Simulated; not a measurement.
# The stack of 1T-HfS2 under 1T-ZrS2, shifted by a third of the diagonal under a gate

How does the stack of 1T-HfS2 under 1T-ZrS2, shifted by a third of the diagonal take up charge from its gate?

Main program and level: unnamed code; plane-wave DFT, LDA, built-in PAW.

Most raw output is cut from this account.

### Step 1. The structure

The cell holds 6 atoms: 4 S, 1 Hf and 1 Zr. Its edges and angles: a = 3.660 Å, b = 3.660 Å, c = 27.363 Å, α = 90.0°, β = 90.0°, γ = 120.0°. Regions: layer 1: 1T-HfS2, 3 atoms (2 S and 1 Hf); layer 2: 1T-ZrS2, 3 atoms (2 S and 1 Zr). Vacuum lies along c.

### Step 2. Relaxation

The starting cell is a guess, so the in-plane lattice and the atoms are relaxed first, with the slab cut off from its images along the normal. The program lengthens the vector along the normal by itself, so c and the volume that it reports differ from the typed ones.

The input, input.yaml:

```yaml
crystal:
  lattice:
    - [3.66, 0.0, 0.0]
    - [-1.83, 3.1696529779, 0.0]
    - [0.0, 0.0, 27.3629633209]
  atoms:
    - { symbol: S, position: [0.6666666667, 0.3333333333, 0.3289117445] }
    - { symbol: Hf, position: [0.0, 0.0, 0.3876071269] }
    - { symbol: S, position: [0.3333333333, 0.6666666667, 0.4463025093] }
    - { symbol: S, position: [0.0, 0.0, 0.5559397574] }
    - { symbol: Zr, position: [0.3333333333, 0.6666666667, 0.6135140065] }
    - { symbol: S, position: [0.6666666667, 0.3333333333, 0.6710882555] }
  periodic: [true, true, false]
kpoints:
  mp_grid: { grid: [12, 12, 1] }
hamiltonian:
  xc: lda
scf:
  occupations: { method: fermi_dirac, width: 0.05 }
  convergence: { dr2_threshold: 1.0e-09 }
relax:
  f_tol: 0.004
  max_steps: 90
  cell: {}
output:
  write_potential: true
  write_density: true
  volumetric_format: npy
```

On the command line:

```
$ dft run input.yaml --threads 4 --pin off --max-ram 6144MiB --backend cpu --events-out ev --progress --plain --runs-dir out
```

The job ended after 74 s (4 threads of Arm Neoverse V2, shared host; peak memory 0.89 GiB; 4.8 min of CPU time).

Relaxation path:

```
step  energy less that of the first step (eV)  largest force component (eV/Å)  volume (Å³)
   1                                   0.0000                          2.2157       493.34
   2                                  -0.7856                          0.0579       483.29
   3                                  -0.8174                          0.0587       471.99
   4                                  -0.8179                          0.0119       473.30
   5                                  -0.8180                          0.0343       473.14
   6                                  -0.8181                          0.0011       473.21
  7*                                  -0.8175                          0.0013       473.21
```

Relaxation steps marked * repeat the geometry before them on a plane-wave basis chosen anew for their cell, so energy and pressure can jump there.

Forces are held to the 6 operations that the run works with; a distortion that breaks them can't arise in this run.

```
cell as run  before  after  change
      a (Å)   3.660  3.585  -2.1 %
      b (Å)   3.660  3.585  -2.1 %
```

The atoms that moved most (Å, along periodic axes as changes of fractional coordinates times the final cell, across vacuum about the mean position):

```
atom     dx     dy      dz  length
  S1  0.000  0.000   0.341   0.341
  S6  0.000  0.000  -0.287   0.287
 Hf2  0.000  0.000   0.162   0.162
 Zr5  0.000  0.000  -0.162   0.162
  S4  0.000  0.000  -0.041   0.041
  S3  0.000  0.000  -0.013   0.013
```

Final coordinates:

```xyz
6
Lattice="3.5845 0.0000 0.0000 -1.7923 3.1043 0.0000 0.0000 0.0000 42.5259" Properties=species:S:1:pos:R:3
S     1.7923    1.0348    9.3406
Hf    0.0000    0.0000   10.7684
S     0.0000    2.0695   12.1995
S     0.0000    0.0000   15.1712
Zr    0.0000    2.0695   16.6255
S     1.7923    1.0348   18.0758
```

The lattice constant a goes from 3.660 to 3.585 Å.

### Step 3. Gated layer, added electrons 0

The slab is cut off from its images along the normal. A charged sheet stands for each gate, the layer takes the opposite charge, and a barrier ahead of the sheet keeps electrons from leaking to it. The uncharged case sets the zero; a dense mesh is needed because few carriers fill a small part of the zone.

The cell differs from the one that the last finished run ended in (c 42.526 → 48.135 Å).

The input, input.yaml:

```yaml
crystal:
  lattice:
    - [3.5845390416, 0.0, 0.0]
    - [-1.7922695208, 3.1043018709, 0.0]
    - [0.0, 0.0, 48.135280127]
  atoms:
    - { symbol: S, position: [0.6666666667, 0.3333333333, 0.4092632254] }
    - { symbol: Hf, position: [0.0, 0.0, 0.4389263322] }
    - { symbol: S, position: [0.3333333333, 0.6666666667, 0.468657063] }
    - { symbol: S, position: [0.0, 0.0, 0.5303930141] }
    - { symbol: Zr, position: [0.3333333333, 0.6666666667, 0.5606056313] }
    - { symbol: S, position: [0.6666666667, 0.3333333333, 0.5907367746] }
  periodic: [true, true, false]
  symmetry: { detect: true }
kpoints:
  mp_grid: { grid: [36, 36, 1] }
  band_path:
    path: [[0, 0, 0], [0.5, 0, 0], [0.33333333, 0.33333333, 0], [0, 0, 0]]
    npoints: 16
hamiltonian:
  xc: lda
scf:
  occupations: { method: fermi_dirac, width: 0.05 }
  convergence: { dr2_threshold: 1.0e-10 }
output:
  forces: true
  eigenvalues: true
  dos: { projected: true, e_range: [-3, 3], de: 0.01 }
  write_potential: true
  write_density: true
  volumetric_format: npy
  elf: true
external_charges:
  - { charge: 0, barrier: 10, axis: 3, height: 31.935, sigma: 0.25 }
```

Elapsed: 2.4 min, on 4 threads; peak memory 2 GiB.

Numbers from this step:

| Quantity | Value |
| --- | --- |
| gap along the path | 0.7654 eV |
| smallest direct gap along the path | 1.529 eV |
| gap, the smaller of path and mesh | 0.7654 eV |
| potential beyond the upper barrier and gate, less the barrier, from the Fermi level | 6.047 eV |

Running mean over a fixed 2.5 Å (it still follows the layers) of the planar mean; beyond a gate it holds the 10 eV model barrier. The electron's electrostatic potential energy less the Fermi level by z:

```
z (Å)  electron's electrostatic potential energy less the Fermi level (eV)
    4                                                                 6.04
    6                                                                 6.04
    8                                                                 6.04
   10                                                                 6.04
   12                                                                 6.04
   14                                                                 6.04
   16                                                                 6.04
   18                                                                 4.78
   20                                                                -5.44
   22                                                                -6.73
   24                                                                 1.95
   26                                                                -7.14
   28                                                                -6.93
   30                                                                 4.31
   32                                                                 11.3
   34                                                                 16.0
   36                                                                 16.0
   38                                                                 16.0
   40                                                                 16.0
   42                                                                 16.0
   44                                                                 16.0
```

The density of states has structure finer than the step of the table below, so its rows give means over 0.2 eV, whole bins alone (the curve runs from -3 to 2.4 eV). Peaks (eV: height): -2.94: 16.1, -2.88: 22.9, -2.56: 11.8, -2.23: 10.1, -1.57: 11.9, -0.64: 6.87, 1.53: 5.15.

Table of density of states by energy, zero at the Fermi level of the run, which the smearing sets inside the gap; means over each step:

```
energy (eV)  density of states (states/eV a cell)
       -2.8                                  8.19
       -2.6                                  7.81
       -2.4                                  3.96
       -2.2                                  4.74
       -2.0                                  4.11
       -1.8                                  5.16
       -1.6                                  7.66
       -1.4                                  5.73
       -1.2                                  3.97
       -1.0                                  4.16
       -0.8                                  1.87
       -0.6                                  1.81
       -0.4                                 0.259
       -0.2                                     0
        0.0                                     0
        0.2                                     0
        0.4                                 0.394
        0.6                                  1.08
        0.8                                  1.96
        1.0                                  2.55
        1.2                                  3.49
        1.4                                  3.73
        1.6                                  3.93
        1.8                                  3.20
        2.0                                  2.70
        2.2                                  3.03
```

Projected DOS per atom over height of the atomic layer and energy from the Fermi level. Layers: S Hf S S Zr S from below.

Ten even steps from '_' (0.00 states/eV) to '@' (2.31 states/eV), each cell a mean:
```
__--__..++..
__==____==__
__++____==__
__**____**__
__==__..##__
__--____==__
__::____--__
________::__
____________
____________
____________
____________
::__::::__::
::__----__::
--__====__==
==..++**..**
**..****..**
==..====..--
--..====..--
--..::--::==
**--====--**
%%****####@@
```
Columns: height of the atomic layer (Å) from 19.7 to 28.4 (not evenly spaced); rows upwards: energy from the Fermi level (eV) from -2.98 to 2.37.

The electronic bands at the labelled points (eV, zero at the Fermi level of the run, which the smearing sets inside the gap):

```
  point  band 28  band 29  band 30  band 31  band 32  band 33  band 34  band 35
      Γ    -0.44    -0.44    -0.36    -0.36     1.17     1.17     1.48     1.48
halfway    -1.40    -1.29    -1.05    -0.88     0.86     1.15     2.45     2.77
      M    -1.82    -1.62    -1.52    -1.32     0.41     0.75     3.11     3.49
halfway    -2.30    -2.27    -1.99    -1.60     1.23     1.61     2.98     3.10
      K    -2.39    -2.36    -2.01    -1.89     2.00     2.22     2.71     2.76
halfway    -2.17    -2.01    -1.00    -0.97     1.56     1.77     1.91     2.23
      Γ    -0.44    -0.44    -0.36    -0.36     1.17     1.17     1.48     1.48
```

ELF in the ca plane at fractional y = 0.000, with atoms of Hf and S within 0.2 Å of it. It is the smooth field of the valence electrons, not physical close to the nuclei.

Ten even steps from '0' (0.00) to '9' (0.89), each cell a mean:
```
00000000000000000001017999510000499635874110
00000000000000000123313675223310179999852113
00000000000000001357752111367641037887421136
00000000000000013678886213688862001332111247
00000000000000014688886324788873000111012248
00000000000000012578874112578751014665211137
00000000000000001245532343245520058999731124
00000000000000000011115898411100389878973111
00000000000000000000017989610000499503885200
```
Columns run along c (16.0 Å, from fractional 0.26 to 0.59 of the cell), rows up along a (3.6 Å). Atoms in or near the plane, at fractional coordinates: Hf at (0.44, 0.00), S at (0.53, 0.00).

Electrostatic potential energy in the ca plane at fractional y = 0.000, with atoms of Hf and S within 0.2 Å of it. With pseudopotentials it is smooth inside the atoms' cores, unlike the true potential.

Ten even steps from '0' (-44 eV) to '9' (10 eV), each cell a mean:
```
88776510001577787730003677777788888888999999
88777631014677787763235677777778888888999999
87777665556677788777666666677778888888999999
87776677677667778877776555666777888888999999
87766677777667778877776545666677888888999999
87777666666677778877776655667777888888999999
88777653335677788775556666777778888888999999
88777520003677787741004677777788888888999999
88776400001577787620102677777888888888999999
```
Columns run along c (16.0 Å, from fractional 0.38 to 0.71 of the cell; values clipped at the 3rd and 97th percentile), rows up along a (3.6 Å). Atoms in or near the plane, at fractional coordinates: Hf at (0.44, 0.00), S at (0.53, 0.00).

Valence density in the ca plane at fractional y = 0.000, with atoms of Hf and S within 0.2 Å of it. It is the smooth field of the valence electrons, not physical close to the nuclei.

Ten steps, logarithmic in the rise over the least value, from '0' (0 e/Å³) to '9' (30 e/Å³), each cell a mean:
```
00000000000000000000015898410000012323311000
00000000000000000000013564210000012233210000
00000000000000000001111111111000000111111111
00000000000000000001111111111100000000111111
00000000000000000011111101111100000000111112
00000000000000000001111111111100000011111111
00000000000000000000112332111000001222111001
00000000000000000000014776310000012333211000
00000000000000000000026998510000013212311000
```
Columns run along c (16.0 Å, from fractional 0.26 to 0.59 of the cell), rows up along a (3.6 Å). Atoms in or near the plane, at fractional coordinates: Hf at (0.44, 0.00), S at (0.53, 0.00).

The gap, the smaller of path and mesh, is 0.765 eV.

### Step 4. Gated layer, added electrons -1×10¹³ per cm²

input.yaml, the sections that differ from step 3:

```yaml
total_charge: 0.011127
kpoints:
  mp_grid: { grid: [36, 36, 1] }
output:
  forces: true
  eigenvalues: true
  write_potential: true
  write_density: true
  volumetric_format: npy
external_charges:
  - { charge: 0, barrier: 10, axis: 3, height: 31.935, sigma: 0.25 }
  - { charge: -0.011127, axis: 3, height: 33.435, sigma: 0.5 }
# crystal, hamiltonian, scf: as in step 3
```

Elapsed: 2.2 min, on 4 threads; peak memory 2 GiB; 8.9 min of CPU time.

Numbers from this step:

| Property | Result |
| --- | --- |
| energy at zero smearing | -23041.6976 eV |
| potential beyond the upper barrier and gate, less the barrier, from the Fermi level | 7.156 eV |

Against the uncharged case this takes -1.11 V.

### Step 5. Gated layer, added electrons -2×10¹³ per cm²

Edit input.yaml of step 4 so:

```diff
@@ -14,3 +14,3 @@
   symmetry: { detect: true }
-total_charge: 0.011127
+total_charge: 0.022255
 kpoints:
@@ -30,2 +30,2 @@
   - { charge: 0, barrier: 10, axis: 3, height: 31.935, sigma: 0.25 }
-  - { charge: -0.011127, axis: 3, height: 33.435, sigma: 0.5 }
+  - { charge: -0.022255, axis: 3, height: 33.435, sigma: 0.5 }
```

It took 2.1 min on 4 threads; peak memory 2 GiB; 8.2 min of CPU time.

Against the uncharged case this takes -1.91 V.

### Step 6. Gated layer, added electrons -4×10¹³ per cm²

Edit input.yaml of step 5 so:

```diff
@@ -14,3 +14,3 @@
   symmetry: { detect: true }
-total_charge: 0.022255
+total_charge: 0.04451
 kpoints:
@@ -30,2 +30,2 @@
   - { charge: 0, barrier: 10, axis: 3, height: 31.935, sigma: 0.25 }
-  - { charge: -0.022255, axis: 3, height: 33.435, sigma: 0.5 }
+  - { charge: -0.04451, axis: 3, height: 33.435, sigma: 0.5 }
```

The job ended after 2.2 min (4 threads; peak memory 2 GiB).

Against the uncharged case this takes -3.47 V.

### Step 7. Gated layer, added electrons -7×10¹³ per cm²

Edit input.yaml of step 6 so:

```diff
@@ -14,3 +14,3 @@
   symmetry: { detect: true }
-total_charge: 0.04451
+total_charge: 0.077892
 kpoints:
@@ -30,2 +30,2 @@
   - { charge: 0, barrier: 10, axis: 3, height: 31.935, sigma: 0.25 }
-  - { charge: -0.04451, axis: 3, height: 33.435, sigma: 0.5 }
+  - { charge: -0.077892, axis: 3, height: 33.435, sigma: 0.5 }
```

Wall time 2.2 min (4 threads); peak memory 2 GiB; 8.7 min of CPU time.

Against the uncharged case this takes -5.77 V.

### Step 8. Gated layer, added electrons -11×10¹³ per cm²

Edit input.yaml of step 7 so:

```diff
@@ -14,3 +14,3 @@
   symmetry: { detect: true }
-total_charge: 0.077892
+total_charge: 0.122402
 kpoints:
@@ -30,2 +30,2 @@
   - { charge: 0, barrier: 10, axis: 3, height: 31.935, sigma: 0.25 }
-  - { charge: -0.077892, axis: 3, height: 33.435, sigma: 0.5 }
+  - { charge: -0.122402, axis: 3, height: 33.435, sigma: 0.5 }
```

The job ended after 2 min (4 threads; peak memory 2 GiB).

Running mean over a fixed 2.5 Å (it still follows the layers) of the planar mean; beyond a gate it holds the 10 eV model barrier. Table of electron's electrostatic potential energy less the Fermi level by z:

```
z (Å)  electron's electrostatic potential energy less the Fermi level (eV)
    4                                                                 6.37
    5                                                                 6.37
    6                                                                 6.37
    7                                                                 6.37
    8                                                                 6.37
    9                                                                 6.37
   10                                                                 6.37
   11                                                                 6.37
   12                                                                 6.37
   13                                                                 6.37
   14                                                                 6.37
   15                                                                 6.37
   16                                                                 6.36
   17                                                                 6.31
   18                                                                 5.11
   19                                                                0.568
   20                                                                -5.11
   21                                                                -7.63
   22                                                                -6.39
   23                                                               -0.749
   24                                                                 2.39
   25                                                              -0.0820
   26                                                                -6.57
   27                                                                -8.35
   28                                                                -6.21
   29                                                                0.824
   30                                                                 6.59
   31                                                                 11.3
   32                                                                 17.3
   33                                                                 22.7
   34                                                                 24.6
   35                                                                 24.9
   36                                                                 24.9
   37                                                                 24.9
   38                                                                 24.9
   39                                                                 24.9
   40                                                                 24.9
   41                                                                 24.9
   42                                                                 24.9
   43                                                                 24.9
   44                                                                 24.9
```

Against the uncharged case this takes -8.83 V.

(Continued in part 2 of 2.)

[Logs are printed without paths, hosts, clocks, repeated set-up lines and the standing remarks that a program may print on its own settings, such as how far it seeks lower states.]

[Hosts, paths, dates, database ids (printed as entryN), source tags and the programs' standing remarks are cut or masked in the printed files.]

[Maps of the electrostatic potential energy from the program leave out the sawtooth potential of an applied field or a dipole correction, so their vacuum need not be flat; planar profiles and work functions include it.]
